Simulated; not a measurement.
# Zn (P6_3/mmc, 2 atoms in the cell): modes against biaxial strain in the (0001) plane, that of a and b

Aim: how do the optical modes of Zn (P6_3/mmc, 2 atoms in the cell) shift and split under this strain?

Method: DFT PBEsol, scalar-relativistic, plane waves, PAW; PAW set soft_1.

The database entry behind the starting cell differs from later determinations by our own check (about 0.3 % long), so it need not match the best structure at ambient conditions.

## (1) The structure

The structure is hexagonal, space group P6_3/mmc (No. 194). Conventional cell: a = 2.670 Å, b = 2.670 Å, c = 4.966 Å, α = 90.00°, β = 90.00°, γ = 120.00°. Zn has 12 Zn at 2.67 to 2.92 Å nearest.

## (2) Relaxation

The cell and atoms are relaxed, since residual forces and stress would shift the frequencies.

The input, input.yaml:

```yaml
crystal:
  lattice:
    - [2.67, 0.0, 0.0]
    - [-1.335, 2.3122878281, 0.0]
    - [0.0, 0.0, 4.966]
  atoms:
    - { symbol: Zn, position: [0.33333333, 0.66666667, 0.25] }
    - { symbol: Zn, position: [0.66666667, 0.33333333, 0.75] }
kpoints:
  mp_grid: { grid: [18, 18, 8] }
hamiltonian:
  xc: pbesol
  pseudopotentials: { kind: paw, paw: { folder: soft_1 }, xc_functional: pbe }
scf:
  occupations: { method: gaussian, width: 0.1 }
output:
  forces: true
  stress: true
  eigenvalues: true
  write_density: true
  write_potential: true
  elf: true
  volumetric_format: npy
relax:
  adjacent_minimum: "off"
  f_tol: 0.005
  max_steps: 80
  cell: { stress_tol: 0.05 }
```

Launch:

```bash
$ dft run input.yaml --threads 4 --pin off --max-ram 10240MiB --backend cpu --events-out ev --progress --plain --runs-dir out
```

Numbers of over 12 decimals in the logs are rounded to 6 here.

Output:

```text
Engine: dft, aarch64-unknown-linux-gnu
Pseudopotentials: kind: paw
Pseudopotential: Zn, paw, valence charge 12, recommended cutoff 420 eV (normal), soft_1/Zn.paw
Functional definition: PBEsol
  exchange = pbesol_x
  correlation = pbesol_c
Crystal: 2 atoms, lattice volume = 30.659 Å³
Basis set: ecut = 420 eV, 623 PW (Γ), exchange–correlation on 36×36×72 points (8 copies of the dense FFT grid, shifted against one another)
Bands: 16, of which v1, the nominal top of the filled ones, is band 12 counted from 1 (11 counted from 0)
Symmetry: 24 space group operations
Space group: P63/mmc (ITA 194), of the structure as read, at distance tolerance 3.1e-5 Å
k-points: 185 of 2592
Non-local potential: Zn, projectors of the file, l = 0: 2, l = 1: 2, l = 2: 3, l = 3: 1
PAW form: soft (Blöchl's): semilocal exchange-correlation on the pseudo side does not see the compensation charge
PAW frozen core: Zn, regenerated for the run's functional, and the local potential with it (the file was generated under x = pbe(κ = 0.804, μ = 0.219515), c = pbe(β = 0.066725))
PAW one-centre angular grid: Zn, 590 points (default); XC on 64 Gauss nodes
Initial density: superposition of atomic densities (chi_scale 0.1, normalization cell)
Initial wavefunctions: pseudopotential atomic-orbital guess
Functional: x = pbesol(κ = 0.804, μ = 0.123457), c = pbesol(β = 0.046)
SCF iter   1: F=—  HF=-6562.035072 eV  |F-HF|=—  |Δ(HF+E_count)|=         —  Δρ=6.05e-2  dr2=8.84e-1  ethr=3.10e-3  ⟨swp⟩=6.0  Hψ=17402  notcnv=0
preconditioner: auto → none  [metal: Δε(μ)=0.059 eV  Ē_g=12.253 eV  σ=0.100 eV  W_gap=0.30  n_scr=4 (ndim 8)  ℏωp=32.9 eV  f_vac=0.000  D(μ)=0.52/eV (n_scr^D=2)  sad-step TF]
SCF iter   2: F=—  HF=-6561.819287 eV  |F-HF|=—  |Δ(HF+E_count)|=   2.16e-1  Δρ=2.30e-2  dr2=8.19e-2  ethr=3.10e-3  ⟨swp⟩=2.0  Hψ=7264  notcnv=0  defer=6
SCF iter   3: F=—  HF=-6561.772332 eV  |F-HF|=—  |Δ(HF+E_count)|=   4.70e-2  Δρ=1.01e-2  dr2=2.34e-2  ethr=3.41e-4  ⟨swp⟩=2.0  Hψ=7108  notcnv=0  defer=6
SCF iter   4: F=—  HF=-6561.769985 eV  |F-HF|=—  |Δ(HF+E_count)|=   2.35e-3  Δρ=4.85e-3  dr2=2.17e-3  ethr=9.75e-5  ⟨swp⟩=2.2  Hψ=5212  notcnv=0  defer=6
SCF iter   5: F=—  HF=-6561.770758 eV  |F-HF|=—  |Δ(HF+E_count)|=   7.74e-4  Δρ=6.19e-4  dr2=3.92e-5  ethr=9.06e-6  ⟨swp⟩=2.0  Hψ=5066  notcnv=0  defer=6
SCF iter   6: F=—  HF=-6561.770766 eV  |F-HF|=—  |Δ(HF+E_count)|=   7.21e-6  Δρ=6.92e-5  dr2=5.37e-7  ethr=1.63e-7  ⟨swp⟩=2.0  Hψ=5147  notcnv=0  defer=6
SCF iter   7: F=-6561.770766 eV  HF=-6561.770766 eV  |F-HF|=5.88e-10  |Δ(HF+E_count)|=   6.89e-8  Δρ=3.57e-6  dr2=1.57e-9  ethr=4.17e-10  ⟨swp⟩=10.3  Hψ=23051  notcnv=0
SCF 1 converged in 7 iterations: F = -6561.770766 eV  dr2 = 1.57e-9
  greatest PAW one-centre occupation: 0.981 electrons in one spin orbital (limit 2), on the Zn atom at site 1 (counted from 0), in its partial waves of l = 2
relax step   1: F+E_penalty+E_count = -6561.77076573 eV  Δ(F+E_penalty+E_count) = +0.000e0 eV  max|allowed force component| = 6.014e-17 eV/Å  Δτ_max = 0.0000 Å  P = -5.843 GPa  Ω = 30.659 Å³  (7 SCF iters, dr2 threshold 1.00e-7 eV, accepted)
Crystal: 2 atoms, lattice volume = 28.777 Å³
Basis set: ecut = 420 eV, 563 PW (Γ), exchange–correlation on 36×36×72 points (8 copies of the dense FFT grid, shifted against one another)
Initial density: handed on by an earlier stage of this run
Initial wavefunctions: those handed on with the density
iter 1 solved again at ethr=3.45e-5 eV; its pass at ethr=3.10e-3 eV (dr2=8.29e-3 eV) is discarded
SCF iter   1: F=—  HF=-6561.817489 eV  |F-HF|=—  |Δ(HF+E_count)|=         —  Δρ=6.76e-3  dr2=8.72e-3  ethr=3.45e-5  ⟨swp⟩=1.1  Hψ=19506  notcnv=0
preconditioner: auto → none  [metal: Δε(μ)=0.027 eV  Ē_g=13.352 eV  σ=0.100 eV  W_gap=0.15  n_scr=4 (ndim 8)  ℏωp=33.9 eV  f_vac=0.000  D(μ)=0.48/eV (n_scr^D=2)]
SCF iter   2: F=—  HF=-6561.815924 eV  |F-HF|=—  |Δ(HF+E_count)|=   1.57e-3  Δρ=4.41e-3  dr2=2.26e-3  ethr=3.45e-5  ⟨swp⟩=2.0  Hψ=5816  notcnv=0
SCF iter   3: F=—  HF=-6561.814830 eV  |F-HF|=—  |Δ(HF+E_count)|=   1.09e-3  Δρ=6.90e-4  dr2=8.86e-5  ethr=9.43e-6  ⟨swp⟩=2.0  Hψ=5412  notcnv=0
SCF iter   4: F=—  HF=-6561.814868 eV  |F-HF|=—  |Δ(HF+E_count)|=   3.80e-5  Δρ=2.76e-4  dr2=7.60e-6  ethr=3.69e-7  ⟨swp⟩=2.0  Hψ=5745  notcnv=0
SCF iter   5: F=-6561.814873 eV  HF=-6561.814873 eV  |F-HF|=1.51e-7  |Δ(HF+E_count)|=   5.10e-6  Δρ=3.15e-5  dr2=1.23e-7  ethr=8.33e-10  ⟨swp⟩=8.1  Hψ=25209  notcnv=0
SCF 2 converged in 5 iterations: F = -6561.814873 eV  dr2 = 1.23e-7
relax step   2: F+E_penalty+E_count = -6561.81487285 eV  Δ(F+E_penalty+E_count) = -4.411e-2 eV  max|allowed force component| = 8.327e-17 eV/Å  Δτ_max = 0.0000 Å  P = -1.441 GPa  Ω = 28.777 Å³  energy of the carried Pulay correction = +1.327e-3 eV  (5 SCF iters, dr2 threshold 2.00e-7 eV, accepted)
Crystal: 2 atoms, lattice volume = 28.257 Å³
iter 1 solved again at ethr=3.26e-6 eV; its pass at ethr=3.10e-3 eV (dr2=7.84e-4 eV) is discarded
SCF iter   1: F=—  HF=-6561.817662 eV  |F-HF|=—  |Δ(HF+E_count)|=         —  Δρ=2.12e-3  dr2=8.33e-4  ethr=3.26e-6  ⟨swp⟩=1.4  Hψ=19008  notcnv=0
preconditioner: auto → none  [metal: Δε(μ)=0.030 eV  Ē_g=13.544 eV  σ=0.100 eV  W_gap=0.17  n_scr=4 (ndim 8)  ℏωp=34.2 eV  f_vac=0.000  D(μ)=0.48/eV (n_scr^D=2)]
SCF iter   2: F=—  HF=-6561.817513 eV  |F-HF|=—  |Δ(HF+E_count)|=   1.49e-4  Δρ=1.33e-3  dr2=2.03e-4  ethr=3.26e-6  ⟨swp⟩=2.0  Hψ=5152  notcnv=0
SCF iter   3: F=—  HF=-6561.817415 eV  |F-HF|=—  |Δ(HF+E_count)|=   9.80e-5  Δρ=2.21e-4  dr2=9.49e-6  ethr=8.46e-7  ⟨swp⟩=2.0  Hψ=4890  notcnv=0
SCF iter   4: F=—  HF=-6561.817421 eV  |F-HF|=—  |Δ(HF+E_count)|=   6.20e-6  Δρ=9.26e-5  dr2=8.38e-7  ethr=3.95e-8  ⟨swp⟩=2.0  Hψ=5090  notcnv=0
SCF iter   5: F=-6561.817422 eV  HF=-6561.817422 eV  |F-HF|=2.33e-9  |Δ(HF+E_count)|=   5.97e-7  Δρ=7.89e-6  dr2=7.09e-9  ethr=8.33e-10  ⟨swp⟩=9.9  Hψ=24661  notcnv=0
SCF 3 converged in 5 iterations: F = -6561.817422 eV  dr2 = 7.09e-9
  greatest PAW one-centre occupation: 0.980 electrons in one spin orbital (limit 2), on the Zn atom at site 1 (counted from 0), in its partial waves of l = 2
relax step   3: F+E_penalty+E_count = -6561.81742178 eV  Δ(F+E_penalty+E_count) = -2.549e-3 eV  max|allowed force component| = 2.776e-16 eV/Å  Δτ_max = 0.0000 Å  P = +0.224 GPa  Ω = 28.257 Å³  energy of the carried Pulay correction = +1.722e-3 eV  (5 SCF iters, dr2 threshold 2.00e-7 eV, accepted)
[...]
relax step   4: F+E_penalty+E_count = -6561.81762051 eV  Δ(F+E_penalty+E_count) = -1.987e-4 eV  max|allowed force component| = 6.476e-17 eV/Å  Δτ_max = 0.0000 Å  P = +0.018 GPa  Ω = 28.341 Å³  energy of the carried Pulay correction = +1.660e-3 eV  (4 SCF iters, dr2 threshold 2.00e-7 eV, accepted)
[...]
relax step   5: F+E_penalty+E_count = -6561.81803079 eV  Δ(F+E_penalty+E_count) = -4.103e-4 eV  max|allowed force component| = 4.811e-16 eV/Å  Δτ_max = 0.0000 Å  P = +0.044 GPa  Ω = 28.460 Å³  energy of the carried Pulay correction = +1.579e-3 eV  (4 SCF iters, dr2 threshold 2.00e-7 eV, accepted)
[...]
relax step   6: F+E_penalty+E_count = -6561.81802597 eV  Δ(F+E_penalty+E_count) = +4.816e-6 eV  max|allowed force component| = 2.405e-16 eV/Å  Δτ_max = 0.0000 Å  P = +0.020 GPa  Ω = 28.496 Å³  energy of the carried Pulay correction = +1.554e-3 eV  (4 SCF iters, dr2 threshold 2.04e-8 eV, accepted)
Initial wavefunctions: pseudopotential atomic-orbital guess (no wavefunctions were taken with the density)
iter 1 solved again at ethr=1.07e-7 eV; its pass at ethr=3.10e-3 eV (dr2=2.57e-5 eV) is discarded
SCF iter   1: F=—  HF=-6561.816450 eV  |F-HF|=—  |Δ(HF+E_count)|=         —  Δρ=2.69e-4  dr2=7.27e-6  ethr=1.07e-7  ⟨swp⟩=3.0  Hψ=25645  notcnv=0
preconditioner: auto → none  [metal: Δε(μ)=0.056 eV  Ē_g=13.533 eV  σ=0.100 eV  W_gap=0.31  n_scr=4 (ndim 8)  ℏωp=34.1 eV  f_vac=0.000  D(μ)=0.45/eV (n_scr^D=2)]
SCF iter   2: F=—  HF=-6561.816449 eV  |F-HF|=—  |Δ(HF+E_count)|=   1.22e-6  Δρ=3.33e-4  dr2=1.37e-5  ethr=3.03e-8  ⟨swp⟩=2.0  Hψ=5148  notcnv=0
SCF iter   3: F=—  HF=-6561.816454 eV  |F-HF|=—  |Δ(HF+E_count)|=   4.89e-6  Δρ=2.81e-4  dr2=1.18e-5  ethr=3.03e-8  ⟨swp⟩=2.0  Hψ=5185  notcnv=0
SCF iter   4: F=—  HF=-6561.816448 eV  |F-HF|=—  |Δ(HF+E_count)|=   5.97e-6  Δρ=8.20e-6  dr2=7.66e-9  ethr=3.03e-8  ⟨swp⟩=2.0  Hψ=5094  notcnv=0
SCF iter   5: F=—  HF=-6561.816448 eV  |F-HF|=—  |Δ(HF+E_count)|=   8.00e-8  Δρ=1.32e-6  dr2=1.67e-10  ethr=3.19e-11  ⟨swp⟩=2.7  Hψ=5199  notcnv=0
SCF iter   6: F=-6561.816448 eV  HF=-6561.816448 eV  |F-HF|=1.82e-12  |Δ(HF+E_count)|=  1.82e-12  Δρ=3.34e-8  dr2=1.05e-13  ethr=1.00e-12  ⟨swp⟩=6.3  Hψ=14830  notcnv=0
SCF 7 converged in 6 iterations: F = -6561.816448 eV  dr2 = 1.05e-13
relax step   7: F+E_penalty+E_count = -6561.81644763 eV  Δ(F+E_penalty+E_count) = +1.578e-3 eV  max|allowed force component| = 2.868e-16 eV/Å  Δτ_max = 0.0000 Å  P = +0.014 GPa  Ω = 28.496 Å³  stress off target by 2.13e-2 GPa  SCF on the basis re-selected at this cell (its energy is not comparable with the rows above)  (6 SCF iters)
basis re-selected at this cell: Δ(F+E_penalty+E_count) = +1.578e-3 eV, ΔP = -0.006 GPa vs the last step (what re-selecting the basis moved, of the pressure what is left beyond the Pulay correction that the steps carried, after the strain that the cell walked since its last selection, with what the two solves' SCF thresholds leave and, on support functions, any second-order correction that the steps lacked; it is no m [...]
SCF converged after 6 iterations
Free energy (F): -6561.816448 eV
Harris-Foulkes:  -6561.816448 eV  (|F-HF|=1.82e-12)
Internal energy: -6561.814195 eV  (E = F + TS)
E sigma→0 (E₀):  -6561.815321 eV
Entropy (-TS):   -0.002252 eV (-1.126 meV/atom)
Fermi energy:    11.937124 eV
--- Per-component energies (eV) ---
  E_band       = 112.071389
  E_kinetic    = 296.905041
  E_local      = -3438.932180  (includes V_loc(G=0)·N_el)
  E_nonlocal   = 1634.940269
  E_hartree    = 1277.944919
  E_xc         = -157.046936
  E_vxc        = -104.726327  (∫ρ·V_xc dr)
  E_paw        = -3715.477972  (= ΣΔE_a)
  E_vpaw       = -832.004750  (= ΣTr[D̂ρ^β])
  E_aug_tail   = -0.000506  (compensation charges beyond the density's cutoff)
  E_ewald      = -2461.741541
  E_core_change = 1.594712  (= ΣΔE_core)
  E_smearing   = -0.002252  (= −TS)
  E_closure    = -0.000000  (closes the sum)
  Σ components = -6561.816448   (vs F -6561.816448, Δ=0.00e0)
--- Forces (eV/Å), atoms counted from 1 ---
  atom   1  Zn     0.00000000    -0.00000000    -0.00000000
  atom   2  Zn    -0.00000000     0.00000000     0.00000000
  max |Σ_I F_I| component: 1.85e-17 eV/Å
--- Stress (GPa, compression-positive) ---
        0.021266       0.000000       0.000000
        0.000000       0.021266       0.000000
        0.000000       0.000000      -0.000564
  P = ⅓ Tr σ = 0.0140 GPa (0.140 kbar)
--- Band table (eV; the first three rows and the last of 185) ---
  k-point 0: bands = [... 8 lower, 4.4596, 4.6762, 4.6762, 7.7468, 8.6396, 25.2934, 29.0586, 30.3892]
  k-point 1: bands = [... 8 lower, 4.4707, 4.6702, 4.6702, 6.6197, 9.9828, 23.7178, 30.4870, 30.4870]
  k-point 2: bands = [... 8 lower, 4.5006, 4.6522, 4.6522, 5.3916, 11.8781, 21.1945, 30.7731, 30.7731]
  k-point 184: bands = [... 8 lower, 4.6574, 4.6574, 12.8349, 12.8349, 13.6987, 13.6987, 14.3345, 14.3345]
--- Relaxed structure (6 steps of the walk, 6 accepted, 1 SCFs on fresh bases) ---
  F+E_penalty+E_count = -6561.81644763 eV   max|allowed force component| = 2.868e-16 eV/Å   (the final SCF, on the basis selected at the relaxed cell)
  cell:  # Å, volume = 28.4957 Å³
    - [2.591677, 0, 0]
    - [-1.295838, 2.244458, 0]
    - [0, 0, 4.898763]
  atoms:
    - { symbol: Zn, position: [0.333333, 0.666667, 0.25] }
    - { symbol: Zn, position: [0.666667, 0.333333, 0.75] }
```

It took 8.4 s on 4 threads of Arm Neoverse V2, shared host; peak memory 0.39 GiB.

The steps of the relaxation:

```
step  energy less that of the first step (eV)  largest force component (eV/Å)  pressure (GPa)  volume (Å³)
   1                                   0.0000                          0.0000           -5.84        30.66
   2                                  -0.0441                          0.0000           -1.44        28.78
   3                                  -0.0467                          0.0000            0.22        28.26
   4                                  -0.0469                          0.0000            0.02        28.34
   5                                  -0.0473                          0.0000            0.04        28.46
   6                                  -0.0473                          0.0000            0.02        28.50
  7*                                  -0.0457                          0.0000            0.01        28.50
```

Relaxation steps marked * repeat the geometry before them on a plane-wave basis chosen anew for their cell, so energy and pressure can jump there.

The run keeps the 24 symmetry operations that it works with, so distortions that break them were not tested.

```
conventional cell, symmetrised  before  after  change
                         a (Å)   2.670  2.592  -2.9 %
                         b (Å)   2.670  2.592  -2.9 %
                         c (Å)   4.966  4.899  -1.4 %
              volume (Å³/atom)   15.33  14.25  -7.1 %
```

The relaxed structure:

```
Zn
1.0
     2.59168    0.00000    0.00000
    -1.29584    2.24446    0.00000
     0.00000    0.00000    4.89876
Zn
2
Direct
  0.33333 0.66667 0.25000
  0.66667 0.33333 0.75000
```

Numbers from this step:

```
pressure          : 0.01399 GPa
volume per atom   : 14.25 Å³
gap on the k-mesh : 0 eV
```

Electrostatic potential energy in the ac plane at fractional y = 0.333, with atoms of Zn within 0.2 Å of it. With pseudopotentials it is smooth inside the atoms' cores, unlike the true potential.

Values in eV, 24 rows by 13 columns, each cell a mean:
```
 12  13  13  13  12  11  10   9   7   7   8  10  11
 11  12  13  12  11   9   4  -4  -9 -10  -6   1   8
  8  11  12  11  10   2 -10 -22 -29 -30 -25 -15  -1
  3  10  11  11   6  -8 -25 -39 -47 -48 -43 -30 -13
 -3   9  10  10   2 -16 -35 -51 -55 -55 -55 -41 -22
 -5   8  10  10   0 -18 -38 -55 -55 -55 -55 -45 -25
 -3   9  10  10   2 -16 -35 -52 -55 -55 -53 -41 -22
  2  10  11  11   6  -8 -25 -39 -49 -50 -43 -30 -14
  8  11  12  11  10   2 -11 -22 -29 -31 -25 -15  -2
 11  12  13  12  11   9   3  -5 -10 -10  -7   0   7
 12  13  13  13  12  11  10   8   6   5   7   9  11
 12  13  13  13  12  12  12  11  11  11  11  12  12
 12  12  12  12  12  12  12  12  12  12  12  12  12
 11  10   9   9  10  11  12  13  13  13  13  12  12
  8   5   3   4   6   9  11  12  13  13  12  12  11
  3  -3  -6  -5   0   6  10  11  12  12  12  11   9
 -3 -10 -14 -12  -6   2   8  11  12  12  11  10   6
 -5 -13 -17 -15  -9   0   7  11  12  12  11  10   5
 -3 -11 -14 -12  -6   2   8  11  12  12  11  10   6
  2  -4  -7  -5  -1   5  10  11  12  12  12  11   8
  8   5   3   3   6   9  11  12  13  13  12  12  10
 11  10   9   9  10  11  12  13  13  13  13  12  12
 12  12  12  12  12  12  12  13  13  13  13  13  12
 13  13  13  13  13  12  12  11  11  11  11  12  12
```
Columns run along a (2.6 Å; values clipped at the 3rd and 97th percentile), rows up along c (4.9 Å). Atoms in or near the plane, at fractional coordinates: Zn at (0.67, 0.75).

Valence density in the ac plane at fractional y = 0.333, with atoms of Zn within 0.2 Å of it. It is the smooth field of the valence electrons, not physical close to the nuclei.

Ten steps, logarithmic in the rise over the least value, from '_' (0 e/Å³) to '@' (39 e/Å³):
```
__________________________
______________........____
____________..::----::....
..________..::==++++==--..
..______..::--**%%%%##==::
..______..::==##@@@@%%++::
..______..::==##@@@@%%++::
..______....--++####**==::
__________..::--====--::..
____________....::::....__
________________....______
__________________________
__________________________
__________________________
__________________________
__......__________________
............______________
....::::....____________..
..::::::....____________..
....::::....______________
..........________________
__________________________
__________________________
__________________________
__________________________
```
Columns run along a (2.6 Å), rows up along c (4.9 Å). Atoms in or near the plane, at fractional coordinates: Zn at (0.67, 0.75).

ELF in the ac plane at fractional y = 0.333, with atoms of Zn within 0.2 Å of it. It is the smooth field of the valence electrons, not physical close to the nuclei.

Values, 24 rows by 13 columns, each cell a mean:
```
0.24 0.25 0.26 0.26 0.24 0.21 0.19 0.18 0.17 0.17 0.18 0.18 0.20
0.22 0.27 0.30 0.28 0.23 0.19 0.18 0.17 0.16 0.16 0.17 0.18 0.18
0.20 0.27 0.33 0.29 0.22 0.19 0.16 0.11 0.08 0.08 0.10 0.14 0.18
0.19 0.25 0.33 0.28 0.21 0.17 0.10 0.04 0.01 0.01 0.02 0.07 0.15
0.19 0.24 0.32 0.28 0.20 0.14 0.05 0.01 0.00 0.00 0.00 0.03 0.11
0.18 0.24 0.32 0.27 0.20 0.13 0.04 0.00 0.00 0.00 0.00 0.02 0.10
0.19 0.24 0.32 0.28 0.20 0.14 0.05 0.01 0.00 0.00 0.00 0.03 0.11
0.19 0.25 0.33 0.28 0.21 0.17 0.10 0.04 0.02 0.01 0.03 0.07 0.15
0.20 0.26 0.33 0.29 0.22 0.18 0.15 0.11 0.08 0.07 0.10 0.14 0.18
0.22 0.27 0.30 0.28 0.23 0.19 0.18 0.17 0.15 0.15 0.16 0.17 0.19
0.23 0.25 0.26 0.26 0.24 0.21 0.19 0.18 0.18 0.18 0.18 0.19 0.20
0.24 0.24 0.23 0.23 0.24 0.24 0.23 0.22 0.21 0.21 0.21 0.22 0.24
0.23 0.22 0.21 0.21 0.23 0.25 0.27 0.28 0.28 0.28 0.28 0.27 0.26
0.22 0.20 0.19 0.20 0.21 0.24 0.29 0.32 0.34 0.35 0.34 0.30 0.26
0.20 0.19 0.18 0.19 0.20 0.23 0.28 0.35 0.39 0.40 0.37 0.31 0.24
0.19 0.18 0.17 0.17 0.19 0.21 0.27 0.35 0.42 0.44 0.39 0.29 0.22
0.19 0.16 0.15 0.15 0.17 0.20 0.26 0.35 0.43 0.45 0.39 0.28 0.22
0.18 0.15 0.14 0.14 0.17 0.20 0.25 0.34 0.43 0.45 0.38 0.27 0.21
0.19 0.16 0.15 0.15 0.17 0.20 0.26 0.35 0.43 0.45 0.39 0.28 0.22
0.19 0.18 0.17 0.17 0.19 0.21 0.27 0.35 0.42 0.44 0.39 0.29 0.22
0.20 0.19 0.18 0.19 0.20 0.23 0.28 0.35 0.40 0.40 0.38 0.31 0.24
0.22 0.20 0.19 0.19 0.21 0.24 0.29 0.33 0.35 0.35 0.34 0.31 0.26
0.23 0.22 0.21 0.21 0.23 0.25 0.27 0.28 0.28 0.28 0.28 0.28 0.26
0.24 0.23 0.23 0.23 0.24 0.24 0.23 0.22 0.21 0.21 0.21 0.23 0.24
```
Columns run along a (2.6 Å), rows up along c (4.9 Å). Atoms in or near the plane, at fractional coordinates: Zn at (0.67, 0.75).

In this step the volume went from 15.33 to 14.25 Å³/atom.

[end of part 1 of 3]

[Logs are printed without paths, hosts, clocks, repeated set-up lines and the standing remarks that a program may print on its own settings, such as how far it seeks lower states.]

[Hosts, paths, dates, database ids (printed as entryN), source tags and the programs' standing remarks are cut or masked in the printed files.]
